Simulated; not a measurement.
# Random alloy of the diamond Si-Ge line, x = 0.125 (64 atoms): geometry optimisation

How does random alloy of the diamond Si-Ge line, x = 0.125 (64 atoms) relax, and what do bonds, charges and levels look like afterwards?

Program: an electronic-structure code. Level of theory: Kohn-Sham DFT, PBE, PAW (set soft_2), plane waves. Results are calculated unless marked as measured.

## 1. Set-up

The cell holds 64 atoms: 56 Si and 8 Ge. Cell: a = 11.011 Å, b = 11.011 Å, c = 11.011 Å, α = 90.0°, β = 90.0°, γ = 90.0°. It derives from Si (diamond Si-Ge) and Ge, repeated 2×2×2. Diamond Si-Ge: 64 atoms, 8 of 64 Si sites given to Ge at random, cell and internal coordinates interpolated linearly between the end members (Vegard's rule); not relaxed, displaced by a Gaussian of 0.02 Å. Lattice constants are starting values near those of PBE.

Limits known from the start: The host structure and its lattice constant were typed by rule, without a check against the phase diagram.

## 2. Single point at the start

A single point comes first, to see the forces before anything moves.

File input.yaml:

```yaml
crystal:
  lattice:
    - [11.01075, 0.0, 0.0]
    - [0.0, 11.01075, 0.0]
    - [0.0, 0.0, 11.01075]
  atoms:
    - { symbol: Si, position: [0.99924, 0.9999, 0.99612] }
    - { symbol: Si, position: [0.12798, 0.12174, 0.12347] }
    - { symbol: Si, position: [0.00091, 0.24774, 0.24808] }
    - { symbol: Si, position: [0.12335, 0.376, 0.37916] }
    - { symbol: Si, position: [0.25008, 0.99797, 0.25098] }
    - { symbol: Ge, position: [0.37392, 0.12497, 0.37713] }
    - { symbol: Si, position: [0.24864, 0.25002, 0.9984] }
    - { symbol: Si, position: [0.37472, 0.37547, 0.1232] }
    - { symbol: Si, position: [0.99938, 0.99957, 0.49884] }
    - { symbol: Si, position: [0.12284, 0.12242, 0.62472] }
    - { symbol: Si, position: [0.99951, 0.25405, 0.74558] }
    - { symbol: Si, position: [0.1252, 0.37567, 0.87747] }
    - { symbol: Ge, position: [0.25091, 0.99847, 0.75] }
    - { symbol: Si, position: [0.37599, 0.12443, 0.8764] }
    - { symbol: Si, position: [0.24661, 0.25314, 0.50267] }
    - { symbol: Si, position: [0.37439, 0.37611, 0.62509] }
    - { symbol: Si, position: [0.99849, 0.50016, 0.00182] }
    - { symbol: Si, position: [0.12431, 0.62432, 0.12486] }
    - { symbol: Si, position: [0.00079, 0.75232, 0.24885] }
    - { symbol: Ge, position: [0.12592, 0.87539, 0.37162] }
    - { symbol: Ge, position: [0.24924, 0.49976, 0.24993] }
    - { symbol: Si, position: [0.37559, 0.62129, 0.37508] }
    - { symbol: Si, position: [0.24877, 0.74739, 0.00095] }
    - { symbol: Si, position: [0.37634, 0.87381, 0.12653] }
    - { symbol: Si, position: [0.99931, 0.50012, 0.498] }
    - { symbol: Si, position: [0.12788, 0.62017, 0.62483] }
    - { symbol: Si, position: [0.00126, 0.74631, 0.74966] }
    - { symbol: Si, position: [0.12486, 0.8765, 0.87727] }
    - { symbol: Si, position: [0.24927, 0.49749, 0.75248] }
    - { symbol: Si, position: [0.37721, 0.62416, 0.87564] }
    - { symbol: Si, position: [0.25069, 0.75103, 0.50037] }
    - { symbol: Si, position: [0.37756, 0.87184, 0.62689] }
    - { symbol: Si, position: [0.50069, 0.99961, 0.00213] }
    - { symbol: Ge, position: [0.62074, 0.12711, 0.1257] }
    - { symbol: Si, position: [0.49794, 0.25079, 0.24945] }
    - { symbol: Si, position: [0.6297, 0.37833, 0.3758] }
    - { symbol: Si, position: [0.74869, 0.99894, 0.24941] }
    - { symbol: Si, position: [0.87398, 0.12336, 0.37393] }
    - { symbol: Si, position: [0.7495, 0.24906, 0.99873] }
    - { symbol: Si, position: [0.87331, 0.37963, 0.12232] }
    - { symbol: Si, position: [0.49814, 0.00079, 0.49941] }
    - { symbol: Si, position: [0.62577, 0.12645, 0.62729] }
    - { symbol: Si, position: [0.50137, 0.24819, 0.75201] }
    - { symbol: Si, position: [0.62179, 0.37479, 0.8741] }
    - { symbol: Si, position: [0.74807, 0.00107, 0.74967] }
    - { symbol: Si, position: [0.87685, 0.12231, 0.87654] }
    - { symbol: Ge, position: [0.7509, 0.25023, 0.49742] }
    - { symbol: Si, position: [0.87454, 0.37219, 0.62122] }
    - { symbol: Si, position: [0.50596, 0.50176, 0.00326] }
    - { symbol: Si, position: [0.62422, 0.62626, 0.12627] }
    - { symbol: Si, position: [0.50109, 0.75001, 0.24959] }
    - { symbol: Ge, position: [0.62124, 0.87611, 0.37577] }
    - { symbol: Si, position: [0.75203, 0.4995, 0.25316] }
    - { symbol: Si, position: [0.87419, 0.62272, 0.3767] }
    - { symbol: Si, position: [0.74915, 0.74772, 0.00023] }
    - { symbol: Si, position: [0.87637, 0.87544, 0.1259] }
    - { symbol: Si, position: [0.50746, 0.50149, 0.50278] }
    - { symbol: Si, position: [0.62139, 0.62566, 0.62641] }
    - { symbol: Si, position: [0.49934, 0.74841, 0.75072] }
    - { symbol: Si, position: [0.62443, 0.87392, 0.87709] }
    - { symbol: Si, position: [0.75243, 0.50055, 0.74917] }
    - { symbol: Ge, position: [0.87593, 0.62651, 0.87615] }
    - { symbol: Si, position: [0.74736, 0.74939, 0.50065] }
    - { symbol: Si, position: [0.87613, 0.87675, 0.62638] }
kpoints:
  mp_grid: { grid: [2, 2, 2] }
hamiltonian:
  xc: pbe
scf:
  occupations: { method: fermi_dirac, width: 0.025 }
output:
  forces: true
```

Command:

```sh
dft run input.yaml --threads 4 --pin off --max-ram 8192MiB --backend cpu --events-out ev --progress --plain --runs-dir out
```

Numbers of over 12 decimals in the logs are rounded to 6 here.

What it wrote:

```text
Engine: dft, aarch64-unknown-linux-gnu
Pseudopotentials: kind: paw
Pseudopotential: Si, paw, valence charge 4, recommended cutoff 420 eV (normal), Si.paw
Pseudopotential: Ge, paw, valence charge 14, recommended cutoff 420 eV (normal), Ge.paw
[... 5 lines on functional and potentials left out ...]
Crystal: 64 atoms, lattice volume = 1334.906 Å³
Basis set: ecut = 420 eV, 26001 PW (Γ), exchange–correlation on 150×150×150 points (8 copies of the dense FFT grid, shifted against one another)
Bands: 232, of which v1, the nominal top of the filled ones, is band 168 counted from 1 (167 counted from 0)
Symmetry: 1 space group operations
Space group: P1 (ITA 1), of the structure as read, at distance tolerance 1.1e-4 Å
k-points: 8
[... 5 lines on functional and potentials left out ...]
Initial density: superposition of atomic densities (neutral atoms: chi_scale 0, normalization atom), corrected by the library's trained network
Initial wavefunctions: pseudopotential atomic-orbital guess
Functional: x = pbe(κ = 0.804, μ = 0.219515), c = pbe(β = 0.066725)
SCF iter   1: F=—  HF=-69963.838261 eV  |F-HF|=—  |Δ(HF+E_count)|=         —  Δρ=1.26e-3  dr2=2.46e-2  ethr=1.77e-3  ⟨swp⟩=6.4  Hψ=8369  notcnv=0  defer=175
preconditioner: auto → Resta (q_TF=auto, 2.168 Å⁻¹)  ε∞=5.3  [insulator: Δε(μ)=0.581 eV  Ē_g=7.836 eV  σ=0.025 eV  W_gap=1.00  n_scr=250 (ndim 8)  ℏωp=16.3 eV  f_vac=0.000  D(μ)=0.00/eV (n_scr^D=0)  ε∞_Penn≈5.3]
SCF iter   2: F=—  HF=-69963.837706 eV  |F-HF|=—  |Δ(HF+E_count)|=   5.55e-4  Δρ=7.23e-4  dr2=6.08e-3  ethr=7.31e-6  ⟨swp⟩=2.0  Hψ=3503  notcnv=0  defer=348
SCF iter   3: F=—  HF=-69963.838986 eV  |F-HF|=—  |Δ(HF+E_count)|=   1.28e-3  Δρ=2.84e-4  dr2=9.78e-4  ethr=1.81e-6  ⟨swp⟩=2.0  Hψ=2771  notcnv=0  defer=72
automatic band count: iteration 3 solves 194 bands in place of 232: the levels show a gap, and the empty bands left out lie too high to hold charge; the band table lists the bands solved (type scf.n_extra_bands for more)
SCF iter   4: F=—  HF=-69963.838527 eV  |F-HF|=—  |Δ(HF+E_count)|=   4.59e-4  Δρ=9.94e-5  dr2=1.63e-4  ethr=2.91e-7  ⟨swp⟩=2.9  Hψ=2676  notcnv=0  defer=72
SCF iter   5: F=—  HF=-69963.838557 eV  |F-HF|=—  |Δ(HF+E_count)|=   2.98e-5  Δρ=2.16e-5  dr2=8.89e-6  ethr=4.86e-8  ⟨swp⟩=2.0  Hψ=2771  notcnv=0  defer=72
SCF iter   6: F=—  HF=-69963.837704 eV  |F-HF|=—  |Δ(HF+E_count)|=   8.53e-4  Δρ=6.74e-6  dr2=8.10e-7  ethr=2.65e-9  ⟨swp⟩=2.0  Hψ=2707  notcnv=0  defer=72
SCF iter   7: F=-69963.837705 eV  HF=-69963.837705 eV  |F-HF|=2.00e-8  |Δ(HF+E_count)|=   1.20e-6  Δρ=1.65e-6  dr2=7.46e-8  ethr=2.98e-11  ⟨swp⟩=3.0  Hψ=6539  notcnv=0
SCF 1 converged in 7 iterations: F = -69963.837705 eV  dr2 = 7.46e-8
  greatest PAW one-centre occupation: 0.998 electrons in one spin orbital (limit 2), on the Ge atom at site 5 (counted from 0), in its partial waves of l = 2
SCF converged after 7 iterations
Free energy (F): -69963.837705 eV
Harris-Foulkes:  -69963.837705 eV  (|F-HF|=2.00e-8)
Internal energy: -69963.837702 eV  (E = F + TS)
E sigma→0 (E₀):  -69963.837703 eV
Entropy (-TS):   -0.000003 eV (-0.000 meV/atom)
Fermi energy:    6.609230 eV
--- Per-component energies (eV) ---
  E_band       = -1116.685800
  E_kinetic    = 3130.050357
  E_local      = -26911.438476  (includes V_loc(G=0)·N_el)
  E_nonlocal   = 4798.818688
  E_hartree    = 11818.773766
  E_xc         = -3685.422531
  E_vxc        = -3122.077511  (∫ρ·V_xc dr)
  E_paw        = -44877.100215  (= ΣΔE_a)
  E_vpaw       = -2649.592285  (= ΣTr[D̂ρ^β])
  E_aug_tail   = 0.002149  (compensation charges beyond the density's cutoff)
  E_ewald      = -14237.521439
  E_smearing   = -0.000003  (= −TS)
  E_closure    = -0.000000  (closes the sum)
  Σ components = -69963.837705   (vs F -69963.837705, Δ=0.00e0)
--- Forces (eV/Å), atoms counted from 1 ---
  atom   1  Si     0.21356168    -0.13222062     0.71039585
  atom   2  Si    -0.30613624     0.15231722     0.01225253
  atom   3  Si    -0.08509639     0.31361829     0.02713664
  atom   4  Si    -0.20924659    -0.46720849    -0.53211655
  atom   5  Si     0.38563122     0.27464600    -0.72317681
  atom   6  Ge    -0.30958066     0.37895061    -0.12222627
  atom   7  Si     0.31577062    -0.12511665     0.17526389
  atom   8  Si     0.23115202    -0.17420518    -0.20151243
  atom   9  Si    -0.21900954     0.16404195     0.13315901
  atom  10  Si    -0.03836492     0.53090183    -0.16293559
  atom  11  Si     0.11470856    -0.59689243     0.65375979
  atom  12  Si    -0.39325049    -0.10367020    -0.25790043
  atom  13  Ge     0.02031901     0.08934031     0.03772040
  atom  14  Si     0.14441145     0.15115764     0.14210800
[...]
atom  63  Si     0.40557491    -0.04022070     0.34198938
  atom  64  Si    -0.18298953    -0.41572776    -0.10968181
  max |Σ_I F_I| component: 1.12e-5 eV/Å
```

Wall time 47 s (4 threads of Arm Neoverse V1, shared host); peak memory 6.6 GiB; 3.1 min of CPU time.

The column dr2 measures how far the density is from self-consistency, as an energy; F and HF (Harris–Foulkes) agree once it is small.

Read from the output:

```
free energy            : -69963.8377 eV
free energy per atom   : -1093.1850 eV/atom
SCF cycles             : 7
r.m.s. force component : 0.3651 eV/Å
longest force          : 1.093 eV/Å
Fermi energy           : 6.609 eV
```

The r.m.s. force component of 0.37 eV/Å sets the starting point.

Length of the force by element:

| element | coordination | atoms | mean length of the force (eV/Å) | spread | least | most |
| --- | --- | --- | --- | --- | --- | --- |
| Ge | all | 8 | 0.417 | 0.175 | 0.0991 | 0.638 |
| Si | all | 56 | 0.611 | 0.235 | 0.230 | 1.09 |

## 3. Cell and atoms relaxed

Cell and atoms are freed together, to release stress as well as forces.

input.yaml: that of step 2 with these lines changed.

```diff
@@ -15 +15,5 @@
   forces: true
+relax:
+  f_tol: 0.04
+  max_steps: 150
+  cell: {}
```

What it wrote:

```text
[...]
Crystal: 64 atoms, lattice volume = 1334.906 Å³
Basis set: ecut = 420 eV, 26001 PW (Γ), exchange–correlation on 150×150×150 points (8 copies of the dense FFT grid, shifted against one another)
Bands: 232, of which v1, the nominal top of the filled ones, is band 168 counted from 1 (167 counted from 0)
Symmetry: 1 space group operations
[...]
k-points: 8
[...]
SCF iter   1: F=—  HF=-69963.838261 eV  |F-HF|=—  |Δ(HF+E_count)|=         —  Δρ=1.26e-3  dr2=2.46e-2  ethr=1.77e-3  ⟨swp⟩=6.4  Hψ=8369  notcnv=0  defer=175
[...]
SCF iter   7: F=-69963.837705 eV  HF=-69963.837705 eV  |F-HF|=5.14e-8  |Δ(HF+E_count)|=   1.18e-6  Δρ=1.68e-6  dr2=8.97e-8  ethr=2.98e-11  ⟨swp⟩=3.0  Hψ=6805  notcnv=0
SCF 1 converged in 7 iterations: F = -69963.837705 eV  dr2 = 8.97e-8
[...]
relax step   1: F+E_penalty+E_count = -69963.83770495 eV  Δ(F+E_penalty+E_count) = +0.000e0 eV  max|allowed force component| = 1.036e0 eV/Å  Δτ_max = 0.0000 Å  P = -0.086 GPa  Ω = 1334.906 Å³  (7 SCF iters, dr2 threshold 1.00e-7 eV, accepted)
[...]
relax step   2: F+E_penalty+E_count = -69964.57921756 eV  Δ(F+E_penalty+E_count) = -7.415e-1 eV  max|allowed force component| = 2.216e-1 eV/Å  Δτ_max = 0.0745 Å  P = +0.049 GPa  Ω = 1331.152 Å³  energy of the carried Pulay correction = +5.110e-4 eV  (6 SCF iters, dr2 threshold 6.40e-6 eV, accepted)
[...]
relax step   3: F+E_penalty+E_count = -69964.61751206 eV  Δ(F+E_penalty+E_count) = -3.829e-2 eV  max|allowed force component| = 1.476e-2 eV/Å  Δτ_max = 0.0212 Å  P = -0.023 GPa  Ω = 1332.300 Å³  energy of the carried Pulay correction = +3.546e-4 eV  (5 SCF iters, dr2 threshold 3.07e-6 eV, accepted)
[...]
relax step   4: F+E_penalty+E_count = -69964.61803286 eV  Δ(F+E_penalty+E_count) = -5.208e-4 eV  max|allowed force component| = 9.416e-4 eV/Å  Δτ_max = 0.0024 Å  P = -0.001 GPa  Ω = 1331.962 Å³  energy of the carried Pulay correction = +4.006e-4 eV  (6 SCF iters, dr2 threshold 1.49e-8 eV, accepted)
[...]
relax step   5: F+E_penalty+E_count = -69964.61772473 eV  Δ(F+E_penalty+E_count) = +3.081e-4 eV  max|allowed force component| = 9.381e-4 eV/Å  Δτ_max = 0.0000 Å  P = -0.002 GPa  Ω = 1331.962 Å³  stress off target by 3.31e-3 GPa  SCF on the basis re-selected at this cell (its energy is not comparable with the rows above)  (4 SCF iters)
basis re-selected at this cell: Δ(F+E_penalty+E_count) = +3.081e-4 eV, ΔP = -0.000 GPa vs the last step (what re-selecting the basis moved, of the pressure what is left beyond the Pulay correction that the steps carried, after the strain that the cell walked since its last selection, [...]
SCF converged after 4 iterations
Free energy (F): -69964.617725 eV
[...]
Internal energy: -69964.617722 eV  (E = F + TS)
E sigma→0 (E₀):  -69964.617723 eV
Entropy (-TS):   -0.000003 eV (-0.000 meV/atom)
Fermi energy:    6.614469 eV
[...]
--- Forces (eV/Å), atoms counted from 1 ---
  atom   1  Si     0.00018674     0.00005397     0.00002806
  atom   2  Si    -0.00028957    -0.00030298     0.00034434
  atom   3  Si     0.00019259     0.00036979     0.00028229
  atom   4  Si     0.00065757    -0.00003863     0.00003890
  atom   5  Si    -0.00002585    -0.00015038    -0.00016117
  atom   6  Ge    -0.00026073     0.00011240    -0.00036880
  atom   7  Si    -0.00000361     0.00031433    -0.00007107
  atom   8  Si     0.00070900    -0.00048903     0.00041297
  atom   9  Si    -0.00071353     0.00021633     0.00072485
  atom  10  Si    -0.00063044    -0.00000899    -0.00061157
  atom  11  Si     0.00026425    -0.00034246    -0.00018072
  atom  12  Si    -0.00020711     0.00003125     0.00033263
  atom  13  Ge    -0.00004611     0.00023866     0.00005374
  atom  14  Si     0.00030569     0.00014097     0.00050790
[...]
atom  63  Si     0.00023140    -0.00023143    -0.00014406
  atom  64  Si    -0.00014241     0.00005133     0.00020000
  max |Σ_I F_I| component: 5.88e-7 eV/Å
--- Stress (GPa, compression-positive) ---
       -0.001020       0.000883      -0.000507
        0.000883      -0.002963      -0.000148
       -0.000507      -0.000148      -0.000569
  P = ⅓ Tr σ = -0.0015 GPa (-0.015 kbar)
--- Relaxed structure (4 steps of the walk, 4 accepted, 1 SCFs on fresh bases) ---
  F+E_penalty+E_count = -69964.61772473 eV   max|allowed force component| = 9.381e-4 eV/Å   (the final SCF, on the basis selected at the relaxed cell)
  cell:  # Å, volume = 1331.9616 Å³
    - [11.002679, -0.000159632, -7.431536979440466e-5]
    - [-0.000159632, 11.002789, -0.00011973]
    - [-7.431536979440466e-5, -0.00011973, 11.002477]
  atoms:
    - { symbol: Si, position: [0.999476, 0.999752, 1.000160] }
    - { symbol: Si, position: [0.124919, 0.125148, 0.123873] }
    - { symbol: Si, position: [0.000399266, 0.249114, 0.249982] }
    - { symbol: Si, position: [0.122273, 0.373515, 0.377223] }
[...]
- { symbol: Si, position: [0.875122, 0.875315, 0.625877] }
```

Elapsed: 4.1 min, on 4 threads; peak memory 6.7 GiB.

Step by step:

| step | energy less that of the first step (eV) | largest force component (eV/Å) | pressure (GPa) | volume (Å³) |
| --- | --- | --- | --- | --- |
| 1 | 0.0000 | 1.0361 | -0.09 | 1334.91 |
| 2 | -0.7415 | 0.2216 | 0.05 | 1331.15 |
| 3 | -0.7798 | 0.0148 | -0.02 | 1332.30 |
| 4 | -0.7803 | 0.0009 | 0.00 | 1331.96 |
| 5* | -0.7800 | 0.0009 | 0.00 | 1331.96 |

Relaxation steps marked * repeat the geometry before them on a plane-wave basis chosen anew for their cell, so energy and pressure can jump there.

| cell as run | before | after | change |
| --- | --- | --- | --- |
| a (Å) | 11.011 | 11.003 | -0.1 % |
| b (Å) | 11.011 | 11.003 | -0.1 % |
| c (Å) | 11.011 | 11.002 | -0.1 % |
| volume (Å³/atom) | 20.86 | 20.81 | -0.2 % |

The atoms that moved most (Å, as changes of fractional coordinates times the final cell):

| atom | dx | dy | dz | length |
| --- | --- | --- | --- | --- |
| Si57 | -0.082 | -0.013 | -0.022 | 0.086 |
| Si48 | 0.020 | 0.048 | 0.064 | 0.082 |
| Si49 | -0.059 | -0.021 | -0.046 | 0.078 |
| Si36 | -0.069 | -0.003 | -0.024 | 0.073 |
| Si11 | 0.004 | -0.037 | 0.061 | 0.071 |
| Si40 | 0.026 | -0.054 | 0.038 | 0.071 |
| Si63 | 0.057 | -0.025 | 0.022 | 0.066 |
| Ge34 | 0.061 | -0.021 | -0.014 | 0.066 |

The relaxation changed the energy by -12.2 meV/atom, and atoms moved by 0.045 Å r.m.s., 0.086 Å at most.

## 4. Local order after relaxation

Bonds before and after, by the cutoffs listed below:

| pair | bonds before | bonds after | mean before (Å) | mean after (Å) | spread before (Å) | spread after (Å) |
| --- | --- | --- | --- | --- | --- | --- |
| Si-Si | 96 | 96 | 2.385 | 2.371 | 0.030 | 0.007 |
| Si-Ge | 32 | 32 | 2.383 | 2.416 | 0.022 | 0.003 |

Density 2.69 g/cm³, 20.81 Å³ an atom.

Pair distribution functions g(r), in bins of 0.1 Å:

| r (Å) | total | Si-Si | Si-Ge | Ge-Ge |
| --- | --- | --- | --- | --- |
| 2.25 | 0.00 | 0.00 | 0.00 | 0.00 |
| 2.35 | 8.81 | 11.50 | 0.00 | 0.00 |
| 2.45 | 2.82 | 0.00 | 12.90 | 0.00 |
| 2.55 | 0.00 | 0.00 | 0.00 | 0.00 |
| 2.65 | 0.00 | 0.00 | 0.00 | 0.00 |
| 2.75 | 0.00 | 0.00 | 0.00 | 0.00 |
| 2.85 | 0.00 | 0.00 | 0.00 | 0.00 |
| 2.95 | 0.00 | 0.00 | 0.00 | 0.00 |
| 3.05 | 0.00 | 0.00 | 0.00 | 0.00 |
| 3.15 | 0.00 | 0.00 | 0.00 | 0.00 |
| 3.25 | 0.00 | 0.00 | 0.00 | 0.00 |
| 3.35 | 0.00 | 0.00 | 0.00 | 0.00 |
| 3.45 | 0.00 | 0.00 | 0.00 | 0.00 |
| 3.55 | 0.00 | 0.00 | 0.00 | 0.00 |
| 3.65 | 0.00 | 0.00 | 0.00 | 0.00 |
| 3.75 | 0.00 | 0.00 | 0.00 | 0.00 |
| 3.85 | 10.40 | 10.50 | 11.00 | 0.00 |
| 3.95 | 2.74 | 2.61 | 2.76 | 8.60 |
| 4.05 | 0.00 | 0.00 | 0.00 | 0.00 |
| 4.15 | 0.00 | 0.00 | 0.00 | 0.00 |
| 4.25 | 0.00 | 0.00 | 0.00 | 0.00 |
| 4.35 | 0.00 | 0.00 | 0.00 | 0.00 |
| 4.45 | 0.00 | 0.00 | 0.00 | 0.00 |
| 4.55 | 9.11 | 9.10 | 8.99 | 11.10 |
| 4.65 | 0.44 | 0.47 | 0.33 | 0.00 |
| 4.75 | 0.00 | 0.00 | 0.00 | 0.00 |
| 4.85 | 0.00 | 0.00 | 0.00 | 0.00 |
| 4.95 | 0.00 | 0.00 | 0.00 | 0.00 |
| 5.05 | 0.00 | 0.00 | 0.00 | 0.00 |
| 5.15 | 0.00 | 0.00 | 0.00 | 0.00 |
| 5.25 | 0.00 | 0.00 | 0.00 | 0.00 |
| 5.35 | 0.00 | 0.00 | 0.00 | 0.00 |
| 5.45 | 1.52 | 1.53 | 1.50 | 1.10 |
| 5.55 | 1.76 | 1.73 | 1.94 | 1.09 |
| 5.65 | 0.00 | 0.00 | 0.00 | 0.00 |
| 5.75 | 0.00 | 0.00 | 0.00 | 0.00 |
| 5.85 | 0.00 | 0.00 | 0.00 | 0.00 |
| 5.95 | 3.57 | 3.64 | 3.38 | 2.78 |
| 6.05 | 1.97 | 1.94 | 1.89 | 4.56 |
| 6.15 | 0.00 | 0.00 | 0.00 | 0.00 |
| 6.25 | 0.00 | 0.00 | 0.00 | 0.00 |
| 6.35 | 0.00 | 0.00 | 0.00 | 0.00 |
| 6.45 | 0.00 | 0.00 | 0.00 | 0.00 |
| 6.55 | 0.00 | 0.00 | 0.00 | 0.00 |

Bonds by pair of elements; cutoffs follow the first minimum of g(r), held within bounds set by covalent radii, and pairs that aren't listed don't count as bonded:

| pair A-B | cutoff (Å) | bonds | mean length (Å) | spread (Å) | shortest (Å) | B about A | A about B |
| --- | --- | --- | --- | --- | --- | --- | --- |
| Si-Si | 2.77 | 96 | 2.37 | 0.007 | 2.35 | 3.43 | 3.43 |
| Si-Ge | 2.83 | 32 | 2.42 | 0.003 | 2.41 | 0.571 | 4 |

How many atoms have how many bonded neighbours:

| element | mean | 4 |
| --- | --- | --- |
| Ge | 4 | 8 |
| Si | 4 | 56 |

Bond angles, per cent of each kind in bins of 5°:

| angle (°) | Si-Si-Si | Ge-Si-Si | Si-Ge-Si |
| --- | --- | --- | --- |
| 105–110 | 70.1 | 97.7 | 85.4 |
| 110–115 | 29.9 | 2.3 | 14.6 |

Bond angles (no mean is given where the spread exceeds 20°):

| angle | count | mean (°) | spread (°) |
| --- | --- | --- | --- |
| Si-Si-Si | 244 | 110 | 0.6 |
| Ge-Si-Si | 88 | 109 | 0.5 |
| Si-Ge-Si | 48 | 110 | 0.4 |
| Ge-Si-Ge | 4 | 108 | 0.3 |

Rings of the network by King's shortest-path rule, up to 12 atoms, one path for each pair of neighbours; H, halogens, alkali and alkaline-earth atoms are left out, and the last column divides by all other atoms, bonded or not:

| ring size (atoms) | rings | per network atom |
| --- | --- | --- |
| 6 | 126 | 1.97 |

For some of the pairs, g(r) has its first main peak near 2.38 Å (Si-Si) and 2.43 Å (Si-Ge). With the cutoffs above, all Ge atoms have 4 and all Si atoms have 4 bonded neighbours. The Si-Si-Si angle averages 110° with a spread of 0.6°. All rings counted have 6 atoms.

(Continued in part 2 of 3.)

[Logs are printed without paths, hosts, clocks, repeated set-up lines and the standing remarks that a program may print on its own settings, such as how far it seeks lower states.]

[Hosts, paths, dates, database ids (printed as entryN), source tags and the programs' standing remarks are cut or masked in the printed files.]
